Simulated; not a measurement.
# Sr on Pt(100): change of the work function, part 3 of 5

Aim: the work function of Pt(100) at several coverages of Sr (hollow site), and the dipole that each adsorbate carries.

Plane-wave DFT, PBE-D3(BJ), built-in PAW (the session's first sound run).

So far, work function, upper face (eV): step 2 (the clean slab) 5.63; step 3 (37 atoms, coverage 0.111 ML, cell 3x3) 2.83.

## (4) The covered slab, k-mesh 6×6×1, coverage 0.25 ML

System of this step: Sr/Pt(100). The cell holds 17 atoms: 16 Pt and 1 Sr. Its edges and angles: a = 5.544 Å, b = 5.544 Å, c = 26.733 Å, α = 90.0°, β = 90.0°, γ = 90.0°. Vacuum lies along c.

Another coverage, to see how the dipoles act on each other as their distance changes.

input.yaml

```yaml
crystal:
  lattice:
    - [5.5437171646, 0.0, 0.0]
    - [0.0, 5.5437171646, 0.0]
    - [0.0, 0.0, 26.7327229735]
  atoms:
    - { symbol: Pt, position: [0.25, 0.25, 0.3366660407] }
    - { symbol: Pt, position: [0.0, 0.0, 0.4099844228] }
    - { symbol: Pt, position: [0.25, 0.25, 0.4833447535] }
    - { symbol: Pt, position: [0.0, 0.0, 0.555970988] }
    - { symbol: Pt, position: [0.25, 0.75, 0.3366660407] }
    - { symbol: Pt, position: [0.0, 0.5, 0.4099844228] }
    - { symbol: Pt, position: [0.25, 0.75, 0.4833447535] }
    - { symbol: Pt, position: [0.0, 0.5, 0.555970988] }
    - { symbol: Pt, position: [0.75, 0.25, 0.3366660407] }
    - { symbol: Pt, position: [0.5, 0.0, 0.4099844228] }
    - { symbol: Pt, position: [0.75, 0.25, 0.4833447535] }
    - { symbol: Pt, position: [0.5, 0.0, 0.555970988] }
    - { symbol: Pt, position: [0.75, 0.75, 0.3366660407] }
    - { symbol: Pt, position: [0.5, 0.5, 0.4099844228] }
    - { symbol: Pt, position: [0.75, 0.75, 0.4833447535] }
    - { symbol: Pt, position: [0.5, 0.5, 0.555970988] }
    - { symbol: Sr, position: [0.25, 0.25, 0.6633339593] }
kpoints:
  mp_grid: { grid: [6, 6, 1] }
hamiltonian:
  xc: pbe
  dispersion: d3bj
scf:
  occupations: { method: fermi_dirac, width: 0.1 }
  convergence: { dr2_threshold: 1.0e-08 }
efield:
  axis: 3
  dipole_correction: true
  ramp_position: 0.97
  ramp_width: 0.06
relax:
  f_tol: 0.02
  max_steps: 60
  constraints: [{ sites: [0, 1, 4, 5, 8, 9, 12, 13] }]
output:
  bader: true
  dos: { projected: true, e_range: [-8, 4] }
  write_potential: true
  write_density: true
  volumetric_format: npy
  elf: true
```

Command:

```sh
dft run input.yaml --threads 4 --pin off --max-ram 12288MiB --backend cpu --events-out ev --progress --plain --runs-dir out
```

Numbers of over 12 decimals in the logs are rounded to 6 here.

The program printed:

```text
[...]
Crystal: 17 atoms, lattice volume = 821.571 Å³
Basis set: ecut = 420 eV, 16125 PW (Γ), exchange–correlation on 80×80×360 points (8 copies of the dense FFT grid, shifted against one another)
Bands: 179, of which v1, the nominal top of the filled ones, is band 149 counted from 1 (148 counted from 0)
Symmetry: 8 space group operations
[...]
k-points: 10 of 36
[...]
SCF iter   1: F=—  HF=-203917.319336 eV  |F-HF|=—  |Δ(HF+E_count)|=         —  Δρ=1.14e-2  dr2=1.48e1  ethr=1.77e-3  p=0.585 e·Å  D=1.29e-1 V/Å  ΔV_dip=-3.45 eV  dr2_dipole=3.27e-3  V_vac-E_F(+/−)=1.68/5.13 eV  ⟨swp⟩=8.8  Hψ=8283  notcnv=0  defer=29
[...]
SCF iter  13: F=-203916.927627 eV  HF=-203916.927627 eV  |F-HF|=2.74e-9  |Δ(HF+E_count)|=   4.55e-8  Δρ=4.25e-7  dr2=6.44e-9  ethr=3.36e-12  p=0.526 e·Å  D=1.16e-1 V/Å  ΔV_dip=-3.10 eV  dr2_dipole=7.14e-10  V_vac-E_F(+/−)=2.55/5.64 eV  ⟨swp⟩=16.0  Hψ=14777  notcnv=0
SCF 1 converged in 13 iterations: F = -203916.927627 eV  dr2 = 6.44e-9
[...]
relax step   1: F+E_penalty+E_count = -203916.92762739 eV  Δ(F+E_penalty+E_count) = +0.000e0 eV  max|allowed force component| = 2.137e0 eV/Å  Δτ_max = 0.0000 Å  (13 SCF iters, accepted)
[...]
SCF iter  13: F=-203917.431978 eV  HF=-203917.431978 eV  |F-HF|=9.31e-10  |Δ(HF+E_count)|=   1.95e-9  Δρ=2.23e-7  dr2=1.31e-9  ethr=1.20e-12  p=0.572 e·Å  D=1.26e-1 V/Å  ΔV_dip=-3.37 eV  dr2_dipole=1.06e-10  V_vac-E_F(+/−)=2.28/5.65 eV  ⟨swp⟩=16.8  Hψ=13343  notcnv=0
SCF 2 converged in 13 iterations: F = -203917.431978 eV  dr2 = 1.31e-9
[...]
relax step   2: F+E_penalty+E_count = -203917.43197753 eV  Δ(F+E_penalty+E_count) = -5.044e-1 eV  max|allowed force component| = 1.895e0 eV/Å  Δτ_max = 0.1949 Å  (13 SCF iters, accepted)
SCF iter   1: F=—  HF=-203917.781234 eV  |F-HF|=—  |Δ(HF+E_count)|=         —  Δρ=3.37e-3  dr2=5.90e-1  ethr=2.94e-3  p=0.572 e·Å  D=1.26e-1 V/Å  ΔV_dip=-3.37 eV  dr2_dipole=3.71e-2  V_vac-E_F(+/−)=2.30/5.67 eV  ⟨swp⟩=6.1  Hψ=4119  notcnv=0  defer=68
[...]
SCF iter  13: F=-203917.777413 eV  HF=-203917.777413 eV  |F-HF|=2.82e-9  |Δ(HF+E_count)|=   1.39e-8  Δρ=3.32e-7  dr2=2.46e-9  ethr=3.36e-12  p=0.621 e·Å  D=1.37e-1 V/Å  ΔV_dip=-3.66 eV  dr2_dipole=4.33e-12  V_vac-E_F(+/−)=1.99/5.65 eV  ⟨swp⟩=16.7  Hψ=13502  notcnv=0
SCF 3 converged in 13 iterations: F = -203917.777413 eV  dr2 = 2.46e-9
[...]
relax step   3: F+E_penalty+E_count = -203917.77741339 eV  Δ(F+E_penalty+E_count) = -3.454e-1 eV  max|allowed force component| = 1.202e0 eV/Å  Δτ_max = 0.1956 Å  (13 SCF iters, accepted)
[...]
relax step   4: F+E_penalty+E_count = -203917.92003915 eV  Δ(F+E_penalty+E_count) = -1.426e-1 eV  max|allowed force component| = 1.044e-1 eV/Å  Δτ_max = 0.1949 Å  (12 SCF iters, accepted)
[...]
relax step   5: F+E_penalty+E_count = -203917.93241477 eV  Δ(F+E_penalty+E_count) = -1.238e-2 eV  max|allowed force component| = 9.304e-2 eV/Å  Δτ_max = 0.0623 Å  (11 SCF iters, accepted)
SCF iter   1: F=—  HF=-203917.934101 eV  |F-HF|=—  |Δ(HF+E_count)|=         —  Δρ=4.32e-4  dr2=2.03e-3  ethr=3.16e-6  p=0.660 e·Å  D=1.45e-1 V/Å  ΔV_dip=-3.89 eV  dr2_dipole=1.22e-4  V_vac-E_F(+/−)=1.76/5.65 eV  ⟨swp⟩=3.0  Hψ=3485  notcnv=0  defer=82
[...]
SCF iter   9: F=-203917.933200 eV  HF=-203917.933200 eV  |F-HF|=2.62e-10  |Δ(HF+E_count)|=   2.19e-8  Δρ=5.41e-7  dr2=3.68e-9  ethr=3.36e-12  p=0.660 e·Å  D=1.45e-1 V/Å  ΔV_dip=-3.89 eV  dr2_dipole=3.78e-10  V_vac-E_F(+/−)=1.76/5.65 eV  ⟨swp⟩=13.8  Hψ=14429  notcnv=0
SCF 6 converged in 9 iterations: F = -203917.933200 eV  dr2 = 3.68e-9
relax step   6: F+E_penalty+E_count = -203917.93320029 eV  Δ(F+E_penalty+E_count) = -7.855e-4 eV  max|allowed force component| = 9.460e-3 eV/Å  Δτ_max = 0.0104 Å  (9 SCF iters, accepted)
[...]
SCF converged after 9 iterations
Free energy (F): -203917.933200 eV
[...]
Internal energy: -203917.072624 eV  (E = F + TS)
E sigma→0 (E₀):  -203917.502912 eV
Entropy (-TS):   -0.860576 eV (-50.622 meV/atom)
Fermi energy:    4.759597 eV
Dipole field:    D = 0.145461 V/Å  (p = 0.660437 e·Å, saw-weighted, corrected)
Work function:   Φ+ = 1.7616 eV   Φ− = 5.6502 eV
[...]
--- Forces (eV/Å), atoms counted from 1 ---
  atom   1  Pt    -0.00000000     0.00000000     0.13154457
  atom   2  Pt     0.08283255     0.08283255    -0.09287996
  atom   3  Pt    -0.00000000     0.00000000     0.00217591
  atom   4  Pt    -0.00089375    -0.00089375     0.00317087
  atom   5  Pt     0.00000000     0.00000000     0.08674315
  atom   6  Pt     0.08283255    -0.08283255    -0.09287996
  atom   7  Pt     0.00000000     0.00000000    -0.00694626
  atom   8  Pt    -0.00089375     0.00089375     0.00317087
  atom   9  Pt    -0.00000000     0.00000000     0.08674315
  atom  10  Pt    -0.08283255     0.08283255    -0.09287996
  atom  11  Pt    -0.00000000     0.00000000    -0.00694626
  atom  12  Pt     0.00089375    -0.00089375     0.00317087
  atom  13  Pt     0.00000000     0.00000000     0.07098388
  atom  14  Pt    -0.08283255    -0.08283255    -0.09287996
  atom  15  Pt     0.00000000     0.00000000    -0.00945964
  atom  16  Pt     0.00089375     0.00089375     0.00317087
  atom  17  Sr    -0.00000000     0.00000000     0.00401101
  max |Σ_I F_I| component: 1.31e-5 eV/Å
--- Band table (eV; the first three rows and the last of 10) ---
  k-point 0: bands = [... 145 lower, 4.8796, 4.9675, 4.9675, 5.2688, 5.2739, 5.2981, 5.6255, 5.6924, ... 26 higher]
  k-point 1: bands = [... 145 lower, 4.7560, 4.7684, 4.8549, 4.8947, 4.9032, 5.0450, 5.1760, 5.3833, ... 26 higher]
  k-point 2: bands = [... 145 lower, 4.6550, 4.6813, 4.6982, 4.7670, 4.8105, 4.9278, 5.0087, 5.0490, ... 26 higher]
  k-point 9: bands = [... 145 lower, 3.8384, 3.8558, 3.8558, 4.7089, 4.7534, 4.7534, 4.8204, 4.8445, ... 26 higher]
--- Relaxed structure (6 steps of the walk, 6 accepted, 0 SCFs on fresh bases) ---
  F+E_penalty+E_count = -203917.93320029 eV   max|allowed force component| = 9.460e-3 eV/Å
  atoms:
    - { symbol: Pt, position: [0.250000, 0.250000, 0.336666] }
    - { symbol: Pt, position: [0.0, 0.0, 0.409984] }
    - { symbol: Pt, position: [0.250000, 0.250000, 0.484745] }
    - { symbol: Pt, position: [-0.00389263, -0.00389263, 0.558093] }
    - { symbol: Pt, position: [0.250000, 0.750000, 0.336666] }
    - { symbol: Pt, position: [0.0, 0.500000, 0.409984] }
    - { symbol: Pt, position: [0.250000, 0.750000, 0.483999] }
    - { symbol: Pt, position: [-0.00389263, 0.503893, 0.558093] }
    - { symbol: Pt, position: [0.750000, 0.250000, 0.336666] }
    - { symbol: Pt, position: [0.500000, 0.0, 0.409984] }
    - { symbol: Pt, position: [0.750000, 0.250000, 0.483999] }
    - { symbol: Pt, position: [0.503893, -0.00389263, 0.558093] }
    - { symbol: Pt, position: [0.750000, 0.750000, 0.336666] }
    - { symbol: Pt, position: [0.500000, 0.500000, 0.409984] }
    - { symbol: Pt, position: [0.750000, 0.750000, 0.482577] }
    - { symbol: Pt, position: [0.503893, 0.503893, 0.558093] }
    - { symbol: Sr, position: [0.250000, 0.250000, 0.639423] }
--- Bader charges: 17 sites ---
  site symbol  charge [e]  shift [e]
     0     Pt     -0.0513     0.0000
     1     Pt      0.0534     0.0000
     2     Pt      0.0345     0.0000
     3     Pt     -0.3222     0.0000
     4     Pt     -0.0531     0.0000
     5     Pt      0.0534     0.0000
     6     Pt      0.0287     0.0000
     7     Pt     -0.3223     0.0000
     8     Pt     -0.0531     0.0000
     9     Pt      0.0534     0.0000
    10     Pt      0.0287     0.0000
    11     Pt     -0.3222     0.0000
    12     Pt     -0.0518     0.0000
    13     Pt      0.0535     0.0000
    14     Pt      0.0148     0.0000
    15     Pt     -0.3223     0.0000
    16     Sr      1.1780     0.0000
  estimated error of the sums over rays = 4.9e-4 e
```

Run time: 4.8 min. Hardware: 4 threads of Arm Neoverse V2, shared host; peak memory 3.7 GiB.

The steps of the relaxation:

```tsv
step	energy less that of the first step (eV)	largest force component (eV/Å)
1	0.0000	2.1374
2	-0.5044	1.8953
3	-0.8498	1.2020
4	-0.9924	0.1044
5	-1.0048	0.0930
6	-1.0056	0.0095
```

The run keeps the 8 symmetry operations that it works with, so distortions that break them were not tested.

The atoms that moved most (Å):

```tsv
atom	dx	dy	dz	length
Sr17	0.000	0.000	-0.639	0.639
Pt4	-0.022	-0.022	0.057	0.064
Pt12	0.022	-0.022	0.057	0.064
Pt8	-0.022	0.022	0.057	0.064
Pt16	0.022	0.022	0.057	0.064
Pt3	0.000	0.000	0.037	0.037
Pt15	0.000	0.000	-0.021	0.021
Pt11	0.000	0.000	0.017	0.017
```

Final coordinates:

```cif
data_structure
_symmetry_space_group_name_H-M 'P 1'
_symmetry_Int_Tables_number 1
_cell_length_a 5.5437
_cell_length_b 5.5437
_cell_length_c 26.7327
_cell_angle_alpha 90.000
_cell_angle_beta 90.000
_cell_angle_gamma 90.000
_cell_volume 821.57
loop_
_atom_site_label
_atom_site_type_symbol
_atom_site_fract_x
_atom_site_fract_y
_atom_site_fract_z
_atom_site_occupancy
Pt1 Pt 0.25000 0.25000 0.33667 1
Pt2 Pt 0.00000 0.00000 0.40998 1
Pt3 Pt 0.25000 0.25000 0.48475 1
Pt4 Pt 0.99611 0.99611 0.55809 1
Pt5 Pt 0.25000 0.75000 0.33667 1
Pt6 Pt 0.00000 0.50000 0.40998 1
Pt7 Pt 0.25000 0.75000 0.48400 1
Pt8 Pt 0.99611 0.50389 0.55809 1
Pt9 Pt 0.75000 0.25000 0.33667 1
Pt10 Pt 0.50000 0.00000 0.40998 1
Pt11 Pt 0.75000 0.25000 0.48400 1
Pt12 Pt 0.50389 0.99611 0.55809 1
Pt13 Pt 0.75000 0.75000 0.33667 1
Pt14 Pt 0.50000 0.50000 0.40998 1
Pt15 Pt 0.75000 0.75000 0.48258 1
Pt16 Pt 0.50389 0.50389 0.55809 1
Sr17 Sr 0.25000 0.25000 0.63942 1
```

This step gave:

```
energy at zero smearing        : -203917.5029 eV
work function, upper face      : 1.762 eV
work function, lower face      : 5.650 eV
dipole along the normal        : 0.6604 e·Å
step between the vacuum levels : -3.889 eV
```

The density of states has structure finer than the step of the table below, so its rows give means over 0.5 eV, whole bins alone (the curve runs from -8 to 1.98 eV). Peaks (eV: height): -4.66: 45.9, -3.49: 41.4, -3.40: 62.9, -3.34: 44.2, -3.19: 46.9, -2.14: 64.8, 0.06: 44.2.

The density of states by energy, zero at the Fermi level; means over each step:

```tsv
energy (eV)	density of states (states/eV a cell)
-7.5	2.98
-7.0	4.91
-6.5	10.1
-6.0	18.9
-5.5	21.8
-5.0	16.6
-4.5	20.0
-4.0	23.0
-3.5	29.9
-3.0	26.8
-2.5	21.4
-2.0	30.0
-1.5	27.5
-1.0	27.6
-0.5	27.3
0.0	26.2
0.5	11.5
1.0	7.11
1.5	6.37
```

Projected DOS per atom over height of the atomic layer and energy from the Fermi level. Layers: Pt4 Pt4 Pt4 Pt4 Sr from below.

Values in states/eV, 22 rows by 5 columns, each cell a mean:
```
0.26 0.29 0.30 0.24 0.22
0.24 0.17 0.21 0.21 0.33
0.42 0.30 0.31 0.39 0.74
0.75 0.74 0.74 0.62 0.50
1.71 1.81 1.75 1.28 0.37
2.06 1.58 1.31 1.54 0.25
2.25 1.31 1.25 1.92 0.18
2.06 1.04 1.52 2.16 0.31
1.72 1.17 1.18 1.76 0.26
2.56 1.12 1.34 2.68 0.14
1.41 0.69 0.69 1.73 0.14
2.02 2.32 2.20 2.07 0.07
1.18 1.32 1.42 1.43 0.04
1.23 1.61 1.54 1.39 0.02
1.05 1.14 1.10 1.15 0.01
0.88 1.29 1.21 0.99 0.02
0.98 1.76 1.66 0.98 0.04
0.65 1.74 1.75 0.71 0.04
0.28 1.01 1.02 0.34 0.02
0.24 0.68 0.66 0.27 0.02
0.11 0.29 0.29 0.12 0.01
0.05 0.16 0.16 0.05 0.01
```
Columns: height of the atomic layer (Å) from 9 to 17.1 (not evenly spaced); rows upwards: energy from the Fermi level (eV) from -7.96 to 1.95.

Electrostatic potential energy in the ca plane at fractional y = 0.250, with atoms of Pt and Sr within 0.2 Å of it. With pseudopotentials it is smooth inside the atoms' cores, unlike the true potential.

Values in eV, 8 rows by 16 columns, each cell a mean:
```
 -5 -11   5   5  -6  -9   6   7   8   6   6   7   7   8   8   8
-39 -55   4   6 -43 -52   5   9   9   8   7   7   8   8   8   8
-31 -45   4   6 -34 -43   5   9   9   8   7   7   7   8   8   8
  2  -1   5   5   1  -1   6   6   7   5   6   7   7   8   8   8
 -5 -11   5   5  -6 -10   6   6  -3 -15   2   6   7   8   8   8
-39 -55   4   6 -41 -53   5   7 -34 -64  -3   6   7   8   8   8
-31 -45   4   6 -33 -44   5   7 -26 -54  -1   6   7   8   8   8
  2  -1   5   5   1  -1   6   6   2  -4   4   6   7   8   8   8
```
Columns run along c (16.0 Å, from fractional 0.30 to 0.90 of the cell; values clipped at the 3rd and 97th percentile), rows up along a (5.5 Å). Atoms in or near the plane, at fractional coordinates: Pt at (0.34, 0.25), Pt at (0.48, 0.25), Pt at (0.34, 0.75), Pt at (0.48, 0.75), Sr at (0.64, 0.25).

Valence density in the ca plane at fractional y = 0.250, with atoms of Pt and Sr within 0.2 Å of it. It is the smooth field of the valence electrons, not physical close to the nuclei.

Ten steps, logarithmic in the rise over the least value, from '0' (0 e/Å³) to '9' (11 e/Å³), each cell a mean:
```
23343222322234432222221100000000000000000000
35775322222357753222211000000000000000000000
47998532222589974221110000000000000000000000
58998632123589985211110000000000000000000000
47998532222589974221110000000000000000000000
35675322222357753222211000000000000000000000
23333222322234332222221100000000000000000000
12332222322223322223221111100000000000000000
24554322222345543222222344421000000000000000
46887422222478874222222566642000000000000000
58998532122589985221113666653100000000000000
58998532122589985221113666653100000000000000
46887422222468864222222466642000000000000000
24554322222345543222222344421000000000000000
12332222322223322223221111100000000000000000
```
Columns run along c (16.0 Å, from fractional 0.30 to 0.90 of the cell), rows up along a (5.5 Å). Atoms in or near the plane, at fractional coordinates: Pt at (0.34, 0.25), Pt at (0.48, 0.25), Pt at (0.34, 0.75), Pt at (0.48, 0.75), Sr at (0.64, 0.25).

ELF in the ca plane at fractional y = 0.250, with atoms of Pt and Sr within 0.2 Å of it. It is the smooth field of the valence electrons, not physical close to the nuclei.

Values, 8 rows by 16 columns, each cell a mean:
```
0.32 0.32 0.24 0.24 0.30 0.32 0.24 0.28 0.19 0.04 0.04 0.09 0.07 0.02 0.01 0.00
0.54 0.60 0.23 0.18 0.54 0.59 0.22 0.15 0.13 0.08 0.06 0.05 0.03 0.01 0.00 0.00
0.48 0.54 0.22 0.19 0.47 0.53 0.22 0.18 0.15 0.07 0.05 0.06 0.04 0.01 0.00 0.00
0.30 0.27 0.24 0.25 0.26 0.28 0.24 0.31 0.18 0.05 0.04 0.10 0.09 0.03 0.01 0.00
0.32 0.32 0.24 0.24 0.29 0.32 0.24 0.28 0.32 0.66 0.20 0.11 0.18 0.07 0.01 0.00
0.54 0.60 0.23 0.18 0.53 0.59 0.22 0.14 0.59 0.55 0.43 0.09 0.22 0.10 0.02 0.00
0.48 0.54 0.22 0.19 0.47 0.53 0.22 0.17 0.56 0.69 0.39 0.10 0.21 0.09 0.02 0.00
0.30 0.27 0.24 0.25 0.26 0.28 0.24 0.31 0.22 0.44 0.12 0.11 0.16 0.06 0.01 0.00
```
Columns run along c (16.0 Å, from fractional 0.30 to 0.90 of the cell), rows up along a (5.5 Å). Atoms in or near the plane, at fractional coordinates: Pt at (0.34, 0.25), Pt at (0.48, 0.25), Pt at (0.34, 0.75), Pt at (0.48, 0.75), Sr at (0.64, 0.25).

The relaxation took 6 steps and lowered the energy by 1.0 eV; the largest force on the free atoms ends at 0.0095 eV/Å.

By hand: a sheet of dipoles makes a step −p/(ε₀A) in the electron's potential. With e/ε₀ = 180.95 V·Å, p = 0.6604 e·Å and A = 30.73 Å², that is −180.95 × (0.6604) / 30.73 = -3.889 eV, and the two vacuum levels of the run differ by -3.889 eV.

The covered face has 1.76 eV, -3.87 eV against the clean one; the bare back face has moved by +0.02 eV, a measure of how thin the slab is.

## (5) The covered slab, k-mesh 6×6×1, coverage 0.5 ML

System of this step: Sr/Pt(100). The cell holds 18 atoms: 16 Pt and 2 Sr. Its edges and angles: a = 5.544 Å, b = 5.544 Å, c = 26.733 Å, α = 90.0°, β = 90.0°, γ = 90.0°. Vacuum lies along c.

Another coverage, to see how the dipoles act on each other as their distance changes.

Edit input.yaml of step 4 so:

```diff
@@ -23,2 +23,3 @@
     - { symbol: Sr, position: [0.25, 0.25, 0.6633339593] }
+    - { symbol: Sr, position: [0.75, 0.75, 0.6633339593] }
 kpoints:
@@ -46,2 +47 @@
   volumetric_format: npy
-  elf: true
```

The program printed:

```text
[...]
Crystal: 18 atoms, lattice volume = 821.571 Å³
Basis set: ecut = 420 eV, 16125 PW (Γ), exchange–correlation on 80×80×360 points (8 copies of the dense FFT grid, shifted against one another)
Bands: 185, of which v1, the nominal top of the filled ones, is band 154 counted from 1 (153 counted from 0)
Symmetry: 16 space group operations
[...]
2     Pt      0.0069     0.0000
     3     Pt     -0.4653     0.0000
     4     Pt     -0.0535     0.0000
     5     Pt      0.0544     0.0000
     6     Pt      0.0106     0.0000
     7     Pt     -0.4653     0.0000
[...]
14     Pt      0.0068     0.0000
    15     Pt     -0.4653     0.0000
    16     Sr      0.9072     0.0000
    17     Sr      0.9072     0.0000
  estimated error of the sums over rays = 3.8e-4 e
[key lines of the parts left out:]
SCF converged after 8 iterations
Free energy (F): -207464.402890 eV
Fermi energy:    5.024907 eV
Dipole field:    D = 0.108679 V/Å  (p = 0.493435 e·Å, saw-weighted, corrected)
Work function:   Φ+ = 2.7438 eV   Φ− = 5.6491 eV
```

The job ended after 5.5 min (4 threads; peak memory 3.8 GiB; 22 min of CPU time).

Step by step:

```tsv
step	energy less that of the first step (eV)	largest force component (eV/Å)
1	0.0000	1.5930
2	-0.8609	1.2992
3	-1.3021	0.5794
4	-1.3737	0.2640
5	-1.3849	0.0400
6	-1.3850	0.0286
7	-1.3851	0.0003
```

Forces are held to the 16 operations that the run works with; a distortion that breaks them can't arise in this run.

The atoms that moved most (Å):

```tsv
atom	dx	dy	dz	length
Sr18	0.000	0.000	-0.542	0.542
Sr17	0.000	0.000	-0.542	0.542
Pt4	0.000	0.000	0.090	0.090
Pt8	0.000	0.000	0.090	0.090
Pt16	0.000	0.000	0.090	0.090
Pt12	0.000	0.000	0.090	0.090
Pt7	0.000	0.000	0.029	0.029
Pt11	0.000	0.000	0.029	0.029
```

The relaxation took 7 steps and lowered the energy by 1.4 eV; the largest force on the free atoms ends at 3.3e-4 eV/Å.

The covered face has 2.74 eV, -2.89 eV against the clean one; the bare back face has moved by +0.01 eV, a measure of how thin the slab is.

## (6) Work function against coverage

This step: plane-wave DFT, PBE-D3(BJ), built-in PAW; work function against coverage.

The runs are now put side by side.

Numbers from this step:

```yaml
work_function_of_the_clean_face: 5.631 eV
largest_change_of_the_work_function: -3.869 eV
```

Work function of the covered face against coverage:

```tsv
coverage (adsorbates/nm²)	work function of the covered face (eV)
0.00	5.63
1.45	2.83
3.25	1.76
6.51	2.74
```

The dipole per adsorbate comes from the change of the cell's dipole. Coverage, by row:

```tsv
coverage (1/nm²)	coverage (ML)	work function (eV)	change (eV)	dipole per adsorbate, positive end outwards (debye)	mean height of the added atoms over the highest substrate atom (Å)
1.446	0.1111	2.833	-2.797	5.176	2.206
3.254	0.25	1.762	-3.869	3.169	2.174
6.508	0.5	2.744	-2.887	1.183	2.238
```

(Continued in part 4 of 5.)

[Logs are printed without paths, hosts, clocks, repeated set-up lines and the standing remarks that a program may print on its own settings, such as how far it seeks lower states.]

[Hosts, paths, dates, database ids (printed as entryN), source tags and the programs' standing remarks are cut or masked in the printed files.]

[Maps of the electrostatic potential energy from the program leave out the sawtooth potential of an applied field or a dipole correction, so their vacuum need not be flat; planar profiles and work functions include it.]

[The density of states shown here was stored with 400 of the rows of the run's finer table, so its peaks can read low, often by over a quarter, or be missed, and its means over a window can be off by a tenth or more.]
